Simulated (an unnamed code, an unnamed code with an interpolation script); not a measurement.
# Settings in Wannier-interpolated G0W0: ThSeO (P4/nmm)

How do the Wannier model and the GW settings move the interpolated bands of ThSeO (P4/nmm)?

Main program and level: unnamed code; maximally localised Wannier functions, LDA, plane waves, PAW; PAW set soft_1.

### 1. Starting point

It takes space group P4/nmm (No. 129, tetragonal). Conventional cell: a = 4.038 Å, b = 4.038 Å, c = 7.030 Å, α = 90.00°, β = 90.00°, γ = 90.00°. Nearest to Th lie 4 O at 2.38 Å and 6 Se at 3.15 to 3.87 Å and 4 Th at 3.82 Å. Nearest to Se lie 6 Th at 3.15 to 3.87 Å. Nearest to O lie 4 Th at 2.38 Å. Farther neighbours and most contacts between anions are not listed.

The cell and positions come from the Crystallography Open Database and are kept as given unless a step says otherwise. Spin-orbit coupling is left out unless a step names it.

### 2. Wannier model on 8×8×4

File input.yaml:

```yaml
crystal:
  lattice:
    - [4.038, 0.0, 0.0]
    - [0.0, 4.038, 0.0]
    - [0.0, 0.0, 7.03]
  atoms:
    - { symbol: Th, position: [0.0, 0.5, 0.18] }
    - { symbol: Th, position: [0.5, 0.0, 0.82] }
    - { symbol: Se, position: [0.0, 0.5, 0.63] }
    - { symbol: Se, position: [0.5, 0.0, 0.37] }
    - { symbol: O, position: [0.0, 0.0, 0.0] }
    - { symbol: O, position: [0.5, 0.5, 0.0] }
kpoints:
  mp_grid: { grid: [4, 4, 2] }
hamiltonian:
  xc: lda
  pseudopotentials: { kind: paw, paw: { folder: soft_1 }, xc_functional: pbe }
scf:
  occupations: { method: fixed }
  n_extra_bands: 60
output:
  wannier:
    kmesh: [8, 8, 4]
    projections:
      - { species: O, l: p, shell: 2 }
      - { species: Se, l: p, shell: 4 }
      - { species: Th, l: f, shell: 5 }
    minimise: true
    write_hr: true
    seedname: w
    conv_tol: 1.0e-06
    max_iter: 20000
    stability_check: false
    disentanglement:
      window: [6.52, 19.49]
      frozen_window: [6.52, 16.0]
      conv_tol: 1.0e-08
```

The run is started by

```console
dft run input.yaml --threads 8 --pin off --max-ram 18432MiB --backend cpu --events-out ev --progress --plain --runs-dir out
```

Numbers of over 12 decimals in the logs are rounded to 6 here.

Log:

```text
Th: projections on atomic orbitals take those of the free atom [Xe 4f14 5d10] 5f0 6s2 6p6 6d2 7s2, of charge +0.00 (hamiltonian.pseudopotentials.projection_atoms); the dataset's partial waves leave at most 9.7e-5 of an orbital's norm unspanned inside its sphere
scf.n_extra_bands = 60 over 34 filled bands (N_el = 68.0): the run solves 94 bands
Engine: dft, x86_64-unknown-linux-gnu
Pseudopotentials: kind: paw
Pseudopotential: Th, paw, valence charge 12, recommended cutoff 420 eV (normal), soft_1/Th.paw
Pseudopotential: Se, paw, valence charge 16, recommended cutoff 420 eV (normal), soft_1/Se.paw
Pseudopotential: O, paw, valence charge 6, recommended cutoff 420 eV (normal), soft_1/O.paw
Functional definition: SPW92
  exchange = slater_x
  correlation = pw_c
Crystal: 6 atoms, lattice volume = 114.627 Å³
Basis set: ecut = 420 eV, 2255 PW (Γ)
Bands: 94, of which v1, the nominal top of the filled ones, is band 34 counted from 1 (33 counted from 0)
Symmetry: 16 space group operations
Space group: P4/nmm (ITA 129), of the structure as read, at distance tolerance 4.9e-5 Å
k-points: 12 of 32
Non-local potential: Th, projectors of the file, l = 0: 3, l = 1: 2, l = 2: 2, l = 3: 3
Non-local potential: Se, projectors of the file, l = 0: 2, l = 1: 2, l = 2: 3, l = 3: 1
Non-local potential: O, projectors of the file, l = 0: 2, l = 1: 2, l = 2: 1
PAW form: soft (Blöchl's): semilocal exchange-correlation on the pseudo side does not see the compensation charge
PAW frozen core: Th, regenerated for the run's functional, and the local potential with it (the file was generated under x = pbe(κ = 0.804, μ = 0.219515), c = pbe(β = 0.066725))
PAW frozen core: Se, regenerated for the run's functional, and the local potential with it (the file was generated under x = pbe(κ = 0.804, μ = 0.219515), c = pbe(β = 0.066725))
PAW frozen core: O, regenerated for the run's functional, and the local potential with it (the file was generated under x = pbe(κ = 0.804, μ = 0.219515), c = pbe(β = 0.066725))
PAW one-centre angular grid: Th, 590 points (default); XC on 64 Gauss nodes
PAW one-centre angular grid: Se, 590 points (default); XC on 64 Gauss nodes
PAW one-centre angular grid: O, 110 points (default); XC on 64 Gauss nodes
Initial density: superposition of atomic densities (chi_scale 0.1, normalization cell, long waves kept (reshape's long-wave potential 0.05 eV rms))
Initial wavefunctions: pseudopotential atomic-orbital guess
Functional: x = slater, c = lda
SCF iter   1: F=—  HF=-37644.412297 eV  |F-HF|=—  |Δ(HF+E_count)|=         —  Δρ=5.65e-2  dr2=3.81e0  ethr=3.10e-3  ⟨swp⟩=4.2  Hψ=3686  notcnv=0  defer=656
preconditioner: auto → Resta (q_TF=auto, 2.501 Å⁻¹)  ε∞=2.1  [insulator: Δε(μ)=0.171 eV  Ē_g=21.688 eV  n_scr=36 (ndim 8)  ℏωp=23.0 eV  f_vac=0.000  ε∞_Penn≈2.1]
SCF iter   2: F=—  HF=-37643.813212 eV  |F-HF|=—  |Δ(HF+E_count)|=   5.99e-1  Δρ=3.38e-2  dr2=1.10e0  ethr=3.10e-3  ⟨swp⟩=2.0  Hψ=1518  notcnv=0  defer=640
SCF iter   3: F=—  HF=-37643.619629 eV  |F-HF|=—  |Δ(HF+E_count)|=   1.94e-1  Δρ=1.39e-2  dr2=1.39e-1  ethr=1.62e-3  ⟨swp⟩=2.0  Hψ=1262  notcnv=0  defer=677
SCF iter   4: F=—  HF=-37643.609288 eV  |F-HF|=—  |Δ(HF+E_count)|=   1.03e-2  Δρ=3.72e-3  dr2=2.23e-2  ethr=2.05e-4  ⟨swp⟩=2.0  Hψ=848  notcnv=0  defer=694
SCF iter   5: F=—  HF=-37643.605715 eV  |F-HF|=—  |Δ(HF+E_count)|=   3.57e-3  Δρ=1.01e-3  dr2=1.15e-3  ethr=3.28e-5  ⟨swp⟩=2.0  Hψ=687  notcnv=0  defer=696
SCF iter   6: F=—  HF=-37643.605661 eV  |F-HF|=—  |Δ(HF+E_count)|=   5.40e-5  Δρ=3.04e-4  dr2=5.39e-5  ethr=1.70e-6  ⟨swp⟩=1.7  Hψ=1238  notcnv=0  defer=688
SCF iter   7: F=—  HF=-37643.605683 eV  |F-HF|=—  |Δ(HF+E_count)|=   2.21e-5  Δρ=7.04e-5  dr2=3.70e-6  ethr=7.93e-8  ⟨swp⟩=2.0  Hψ=982  notcnv=0  defer=636
SCF iter   8: F=—  HF=-37643.605680 eV  |F-HF|=—  |Δ(HF+E_count)|=   3.17e-6  Δρ=2.22e-5  dr2=3.45e-7  ethr=5.44e-9  ⟨swp⟩=2.0  Hψ=899  notcnv=0  defer=636
SCF iter   9: F=-37643.605680 eV  HF=-37643.605680 eV  |F-HF|=8.67e-9  |Δ(HF+E_count)|=   1.40e-8  Δρ=3.31e-6  dr2=1.31e-8  ethr=1.47e-10  ⟨swp⟩=13.0  Hψ=8616  notcnv=0
SCF 1 converged in 9 iterations: F = -37643.605680 eV  dr2 = 1.31e-8
[...]
NSCF: frozen V_eff on 49 k-points
the Wannier pass solved 49 of the 256 points of its mesh, and has the states at the others by symmetry: states obtained by the crystal's operations at points that were solved too leave a residual of 4.80e-13 eV (read by the count's bands and the next), within 6.67e-6 eV
SCF converged after 9 iterations
Free energy (F): -37643.605680 eV
Harris-Foulkes:  -37643.605680 eV  (|F-HF|=8.67e-9)
Internal energy: -37643.605680 eV  (E = F + TS)
E sigma→0 (E₀):  -37643.605680 eV
Fermi energy:    13.037390 eV
--- Per-component energies (eV) ---
  E_band       = -623.569317
  E_kinetic    = 1007.687077
  E_local      = -6164.801339  (includes V_loc(G=0)·N_el)
  E_nonlocal   = -288.155723
  E_hartree    = 3062.863042
  E_xc         = -1500.385007
  E_vxc        = -727.164786  (∫ρ·V_xc dr)
  E_paw        = -27372.394398  (= ΣΔE_a)
  E_vpaw       = -576.865373  (= ΣTr[D̂ρ^β])
  E_aug_tail   = 0.000807  (compensation charges beyond the density's cutoff)
  E_ewald      = -6393.530268
  E_core_change = 5.110130  (= ΣΔE_core)
  E_smearing   = -0.000000  (= −TS)
  E_closure    = 0.000000  (closes the sum)
  Σ components = -37643.605680   (vs F -37643.605680, Δ=0.00e0)
--- Band table (eV; the first three rows and the last of 12) ---
  k-point 0: bands = [... 30 lower, 10.8966, 12.4022, 13.0374, 13.0374, 13.6979, 14.7782, 14.9062, 15.4463, ... 56 higher]
  k-point 1: bands = [... 30 lower, 11.2138, 11.2176, 12.6125, 12.6125, 14.2063, 14.2942, 14.9093, 15.6147, ... 56 higher]
  k-point 2: bands = [... 30 lower, 10.8013, 11.4934, 12.1858, 12.2010, 14.5719, 15.1316, 15.2345, 15.2768, ... 56 higher]
  k-point 11: bands = [... 30 lower, 11.1753, 11.1753, 11.6757, 11.6757, 15.1910, 15.1910, 15.4301, 15.4301, ... 56 higher]
Error: <dir> a combination of the trial orbitals is all but absent from the optimal subspace at ik = 0: its weight there is 5.8e-15 of the largest combination's or less, which the computation cannot tell from zero, so that the projections give no starting gauge (the trial orbitals are those of output.wannier.projections, and ik = 0 is k-point 1 of the .win and .amn files); move output.wannier.disentanglement.frozen_window, whose bands are always kept in the subspace
```

The job ended after 15 s (8 threads of AMD EPYC 7B13 (Zen 3), shared host; peak memory 1.5 GiB).

The run ended with an error after its SCF cycle had converged; no result of it is taken.

The program's message: “Error: <dir> a combination of the trial orbitals is all but absent from the optimal subspace at ik = 0: its weight there is 5.8e-15 of the largest combination's or less, which the computation cannot t …”

### 3. Wannier model on 8×8×4

Localised functions give a small Hamiltonian that interpolates between mesh points at no cost.

input.yaml, as its differences from that of step 2:

```diff
@@ -26,2 +26,3 @@
       - { species: Se, l: p, shell: 4 }
+      - { species: Th, l: d, shell: 6 }
       - { species: Th, l: f, shell: 5 }
@@ -34,4 +35,4 @@
     disentanglement:
-      window: [6.52, 19.49]
-      frozen_window: [6.52, 16.0]
+      window: [6.52, 21.9]
+      frozen_window: [6.52, 17.7]
       conv_tol: 1.0e-08
```

Log:

```text
[...]
Crystal: 6 atoms, lattice volume = 114.627 Å³
Basis set: ecut = 420 eV, 2255 PW (Γ)
Bands: 94, of which v1, the nominal top of the filled ones, is band 34 counted from 1 (33 counted from 0)
Symmetry: 16 space group operations
[...]
k-points: 12 of 32
[...]
SCF iter   1: F=—  HF=-37644.412297 eV  |F-HF|=—  |Δ(HF+E_count)|=         —  Δρ=5.65e-2  dr2=3.81e0  ethr=3.10e-3  ⟨swp⟩=4.2  Hψ=3686  notcnv=0  defer=656
[...]
SCF iter   9: F=-37643.605680 eV  HF=-37643.605680 eV  |F-HF|=8.67e-9  |Δ(HF+E_count)|=   1.40e-8  Δρ=3.31e-6  dr2=1.31e-8  ethr=1.47e-10  ⟨swp⟩=13.0  Hψ=8616  notcnv=0
SCF 1 converged in 9 iterations: F = -37643.605680 eV  dr2 = 1.31e-8
[...]
NSCF: frozen V_eff on 49 k-points
[...]
SCF converged after 9 iterations
Free energy (F): -37643.605680 eV
[...]
Internal energy: -37643.605680 eV  (E = F + TS)
E sigma→0 (E₀):  -37643.605680 eV
Fermi energy:    13.037390 eV
[...]
--- Band table (eV; the first three rows and the last of 12) ---
  k-point 0: bands = [... 30 lower, 10.8966, 12.4022, 13.0374, 13.0374, 13.6979, 14.7782, 14.9062, 15.4463, ... 56 higher]
  k-point 1: bands = [... 30 lower, 11.2138, 11.2176, 12.6125, 12.6125, 14.2063, 14.2942, 14.9093, 15.6147, ... 56 higher]
  k-point 2: bands = [... 30 lower, 10.8013, 11.4934, 12.1858, 12.2010, 14.5719, 15.1316, 15.2345, 15.2768, ... 56 higher]
  k-point 11: bands = [... 30 lower, 11.1753, 11.1753, 11.6757, 11.6757, 15.1910, 15.1910, 15.4301, 15.4301, ... 56 higher]
Wannier search: line search 1 of at most 20000: gauge-dependent spread (as the search counts it) 13.3549116 Å², largest recent change 6.8e-1 Å² against conv_tol 1.0e-6 Å², 0 stops escaped
[...]
```

Elapsed: 24 s, on 8 threads; peak memory 1.5 GiB.

This step gave:

```yaml
gauge_invariant_spread: 58.24 Å²
diagonal_spread: 0.09226 Å²
off_diagonal_spread: 9.745 Å²
total_spread: 68.08 Å²
least_projectability: 0.4480
localisation_steps: 518
disentanglement_steps: 67
r_m_s_interpolation_error: 0.001341 eV
r_m_s_error_near_the_gap: 0.001458 eV
```

Near the gap the model misses directly solved bands by 1.5 meV r.m.s. and by 24 meV at most in the window tested. This tests the starting bands, not the corrections carried with them.

Frozen up to 4.66 eV; above it the model need not follow the bands. Electronic bands along the path, in eV, zero at the valence-band top:

| point | band 31 | band 32 | band 33 | band 34 | band 35 | band 36 | band 37 | band 38 |
| --- | --- | --- | --- | --- | --- | --- | --- | --- |
| Γ | -2.14 | -0.64 | 0.00 | 0.00 | 0.66 | 1.74 | 1.87 | 2.41 |
| halfway | -2.24 | -1.54 | -0.85 | -0.84 | 1.53 | 2.09 | 2.20 | 2.24 |
| X | -1.91 | -1.91 | -1.41 | -1.41 | 1.84 | 1.84 | 2.59 | 2.59 |
| halfway | -1.93 | -1.93 | -1.23 | -1.23 | 2.05 | 2.05 | 2.26 | 2.26 |
| M | -2.35 | -2.35 | -1.40 | -1.40 | 1.98 | 1.98 | 2.39 | 2.39 |
| halfway | -1.95 | -1.90 | -1.25 | -0.83 | 1.95 | 2.18 | 2.28 | 2.44 |
| Γ | -2.14 | -0.64 | 0.00 | 0.00 | 0.66 | 1.74 | 1.87 | 2.41 |
| halfway | -2.00 | -1.14 | -0.20 | -0.20 | 0.82 | 1.59 | 1.87 | 2.47 |
| Z | -1.82 | -1.82 | -0.42 | -0.42 | 1.17 | 1.26 | 1.87 | 2.58 |
| halfway | -1.84 | -1.15 | -0.97 | -0.75 | 1.79 | 1.99 | 2.24 | 2.31 |
| R | -1.77 | -1.77 | -1.29 | -1.29 | 2.05 | 2.05 | 2.51 | 2.51 |
| halfway | -1.97 | -1.97 | -1.51 | -1.51 | 2.18 | 2.18 | 2.32 | 2.32 |
| A | -1.86 | -1.86 | -1.36 | -1.36 | 2.15 | 2.15 | 2.39 | 2.39 |
| halfway | -2.54 | -1.59 | -1.02 | -0.94 | 2.09 | 2.23 | 2.30 | 2.35 |
| Z | -1.82 | -1.82 | -0.42 | -0.42 | 1.17 | 1.26 | 1.87 | 2.58 |
| jump to X | -1.91 | -1.91 | -1.41 | -1.41 | 1.84 | 1.84 | 2.59 | 2.59 |
| halfway | -1.85 | -1.85 | -1.34 | -1.34 | 1.96 | 1.96 | 2.56 | 2.56 |
| R | -1.77 | -1.77 | -1.29 | -1.29 | 2.05 | 2.05 | 2.51 | 2.51 |
| jump to M | -2.35 | -2.35 | -1.40 | -1.40 | 1.98 | 1.98 | 2.39 | 2.39 |
| halfway | -2.09 | -2.09 | -1.38 | -1.38 | 2.05 | 2.05 | 2.39 | 2.39 |
| A | -1.86 | -1.86 | -1.36 | -1.36 | 2.15 | 2.15 | 2.39 | 2.39 |

The same for Kohn-Sham, solved directly:

| point | band 31 | band 32 | band 33 | band 34 | band 35 | band 36 | band 37 | band 38 |
| --- | --- | --- | --- | --- | --- | --- | --- | --- |
| Γ | -2.14 | -0.64 | 0.00 | 0.00 | 0.66 | 1.74 | 1.87 | 2.41 |
| X | -1.91 | -1.91 | -1.41 | -1.41 | 1.84 | 1.84 | 2.59 | 2.59 |
| M | -2.35 | -2.35 | -1.40 | -1.40 | 1.98 | 1.98 | 2.39 | 2.39 |
| Γ | -2.14 | -0.64 | 0.00 | 0.00 | 0.66 | 1.74 | 1.87 | 2.41 |
| Z | -1.82 | -1.82 | -0.42 | -0.42 | 1.17 | 1.26 | 1.87 | 2.58 |
| R | -1.77 | -1.77 | -1.29 | -1.29 | 2.05 | 2.05 | 2.51 | 2.51 |
| A | -1.86 | -1.86 | -1.36 | -1.36 | 2.15 | 2.15 | 2.39 | 2.39 |
| Z | -1.82 | -1.82 | -0.42 | -0.42 | 1.17 | 1.26 | 1.87 | 2.58 |
| X | -1.91 | -1.91 | -1.41 | -1.41 | 1.84 | 1.84 | 2.59 | 2.59 |
| R | -1.77 | -1.77 | -1.29 | -1.29 | 2.05 | 2.05 | 2.51 | 2.51 |
| M | -2.35 | -2.35 | -1.40 | -1.40 | 1.98 | 1.98 | 2.39 | 2.39 |
| A | -1.86 | -1.86 | -1.36 | -1.36 | 2.15 | 2.15 | 2.39 | 2.39 |

### 4. Wannier model on 4×4×2

input.yaml, as its differences from that of step 3:

```diff
@@ -22,3 +22,3 @@
   wannier:
-    kmesh: [8, 8, 4]
+    kmesh: [4, 4, 2]
     projections:
```

Log:

```text
[...]
Crystal: 6 atoms, lattice volume = 114.627 Å³
Basis set: ecut = 420 eV, 2255 PW (Γ)
Bands: 94, of which v1, the nominal top of the filled ones, is band 34 counted from 1 (33 counted from 0)
Symmetry: 16 space group operations
[...]
k-points: 12 of 32
[...]
SCF iter   1: F=—  HF=-37644.412297 eV  |F-HF|=—  |Δ(HF+E_count)|=         —  Δρ=5.65e-2  dr2=3.81e0  ethr=3.10e-3  ⟨swp⟩=4.2  Hψ=3686  notcnv=0  defer=656
[...]
SCF iter   9: F=-37643.605680 eV  HF=-37643.605680 eV  |F-HF|=8.67e-9  |Δ(HF+E_count)|=   1.40e-8  Δρ=3.31e-6  dr2=1.31e-8  ethr=1.47e-10  ⟨swp⟩=13.0  Hψ=8616  notcnv=0
SCF 1 converged in 9 iterations: F = -37643.605680 eV  dr2 = 1.31e-8
[...]
SCF converged after 9 iterations
Free energy (F): -37643.605680 eV
[...]
Internal energy: -37643.605680 eV  (E = F + TS)
E sigma→0 (E₀):  -37643.605680 eV
Fermi energy:    13.037390 eV
[...]
--- Band table (eV; the first three rows and the last of 12) ---
  k-point 0: bands = [... 30 lower, 10.8966, 12.4022, 13.0374, 13.0374, 13.6979, 14.7782, 14.9062, 15.4463, ... 56 higher]
  k-point 1: bands = [... 30 lower, 11.2138, 11.2176, 12.6125, 12.6125, 14.2063, 14.2942, 14.9093, 15.6147, ... 56 higher]
  k-point 2: bands = [... 30 lower, 10.8013, 11.4934, 12.1858, 12.2010, 14.5719, 15.1316, 15.2345, 15.2768, ... 56 higher]
  k-point 11: bands = [... 30 lower, 11.1753, 11.1753, 11.6757, 11.6757, 15.1910, 15.1910, 15.4301, 15.4301, ... 56 higher]
[...]
```

Elapsed: 4.5 s, on 8 threads; peak memory 0.83 GiB.

Numbers from this step:

```yaml
gauge_invariant_spread: 51.61 Å²
diagonal_spread: 0.08917 Å²
off_diagonal_spread: 9.433 Å²
total_spread: 61.13 Å²
least_projectability: 0.4480
localisation_steps: 181
disentanglement_steps: 33
r_m_s_interpolation_error: 0.01658 eV
r_m_s_error_near_the_gap: 0.01845 eV
```

Near the gap the model misses directly solved bands by 18.5 meV r.m.s. and by 272 meV at most in the window tested. This tests the starting bands, not the corrections carried with them.

Frozen up to 4.66 eV; above it the model need not follow the bands. The electronic bands at the labelled points (eV, zero at the valence-band top; v1 is the highest filled band, c1 the lowest empty one):

| point | v4 | v3 | v2 | v1 | c1 | c2 | c3 | c4 |
| --- | --- | --- | --- | --- | --- | --- | --- | --- |
| Γ | -2.14 | -0.64 | 0.00 | 0.00 | 0.66 | 1.74 | 1.87 | 2.41 |
| halfway | -2.24 | -1.54 | -0.85 | -0.84 | 1.53 | 2.09 | 2.20 | 2.24 |
| X | -1.91 | -1.91 | -1.41 | -1.41 | 1.84 | 1.84 | 2.59 | 2.59 |
| halfway | -1.93 | -1.93 | -1.23 | -1.23 | 2.05 | 2.05 | 2.26 | 2.26 |
| M | -2.35 | -2.35 | -1.40 | -1.40 | 1.98 | 1.98 | 2.39 | 2.39 |
| halfway | -1.95 | -1.90 | -1.25 | -0.83 | 1.95 | 2.18 | 2.28 | 2.44 |
| Γ | -2.14 | -0.64 | 0.00 | 0.00 | 0.66 | 1.74 | 1.87 | 2.41 |
| halfway | -2.00 | -1.02 | -0.20 | -0.20 | 0.81 | 1.60 | 1.87 | 2.39 |
| Z | -1.82 | -1.82 | -0.42 | -0.42 | 1.17 | 1.26 | 1.87 | 2.58 |
| halfway | -1.84 | -1.15 | -0.97 | -0.75 | 1.79 | 1.99 | 2.24 | 2.31 |
| R | -1.77 | -1.77 | -1.29 | -1.29 | 2.05 | 2.05 | 2.51 | 2.51 |
| halfway | -1.97 | -1.97 | -1.51 | -1.51 | 2.18 | 2.18 | 2.32 | 2.32 |
| A | -1.86 | -1.86 | -1.36 | -1.36 | 2.15 | 2.15 | 2.39 | 2.39 |
| halfway | -2.54 | -1.59 | -1.02 | -0.94 | 2.09 | 2.23 | 2.30 | 2.35 |
| Z | -1.82 | -1.82 | -0.42 | -0.42 | 1.17 | 1.26 | 1.87 | 2.58 |
| jump to X | -1.91 | -1.91 | -1.41 | -1.41 | 1.84 | 1.84 | 2.59 | 2.59 |
| halfway | -1.85 | -1.85 | -1.34 | -1.34 | 1.97 | 1.97 | 2.56 | 2.56 |
| R | -1.77 | -1.77 | -1.29 | -1.29 | 2.05 | 2.05 | 2.51 | 2.51 |
| jump to M | -2.35 | -2.35 | -1.40 | -1.40 | 1.98 | 1.98 | 2.39 | 2.39 |
| halfway | -2.08 | -2.08 | -1.38 | -1.38 | 2.05 | 2.05 | 2.37 | 2.37 |
| A | -1.86 | -1.86 | -1.36 | -1.36 | 2.15 | 2.15 | 2.39 | 2.39 |

The same for Kohn-Sham, solved directly:

| point | v4 | v3 | v2 | v1 | c1 | c2 | c3 | c4 |
| --- | --- | --- | --- | --- | --- | --- | --- | --- |
| Γ | -2.14 | -0.64 | 0.00 | 0.00 | 0.66 | 1.74 | 1.87 | 2.41 |
| X | -1.91 | -1.91 | -1.41 | -1.41 | 1.84 | 1.84 | 2.59 | 2.59 |
| M | -2.35 | -2.35 | -1.40 | -1.40 | 1.98 | 1.98 | 2.39 | 2.39 |
| Γ | -2.14 | -0.64 | 0.00 | 0.00 | 0.66 | 1.74 | 1.87 | 2.41 |
| Z | -1.82 | -1.82 | -0.42 | -0.42 | 1.17 | 1.26 | 1.87 | 2.58 |
| R | -1.77 | -1.77 | -1.29 | -1.29 | 2.05 | 2.05 | 2.51 | 2.51 |
| A | -1.86 | -1.86 | -1.36 | -1.36 | 2.15 | 2.15 | 2.39 | 2.39 |
| Z | -1.82 | -1.82 | -0.42 | -0.42 | 1.17 | 1.26 | 1.87 | 2.58 |
| X | -1.91 | -1.91 | -1.41 | -1.41 | 1.84 | 1.84 | 2.59 | 2.59 |
| R | -1.77 | -1.77 | -1.29 | -1.29 | 2.05 | 2.05 | 2.51 | 2.51 |
| M | -2.35 | -2.35 | -1.40 | -1.40 | 1.98 | 1.98 | 2.39 | 2.39 |
| A | -1.86 | -1.86 | -1.36 | -1.36 | 2.15 | 2.15 | 2.39 | 2.39 |

(Part 1 of 2 ends here.)

[Paths, hosts, dates, memory and timing lines, banners, echoed tables and standing remarks are left out of the program output.]

[Logs are printed without paths, hosts, clocks, repeated set-up lines and the standing remarks that a program may print on its own settings, such as how far it seeks lower states.]

[Runs of the session that timed out or met a known fault of the program may be left out.]

[Hosts, paths, dates, database ids (printed as entryN), source tags and the programs' standing remarks are cut or masked in the printed files.]
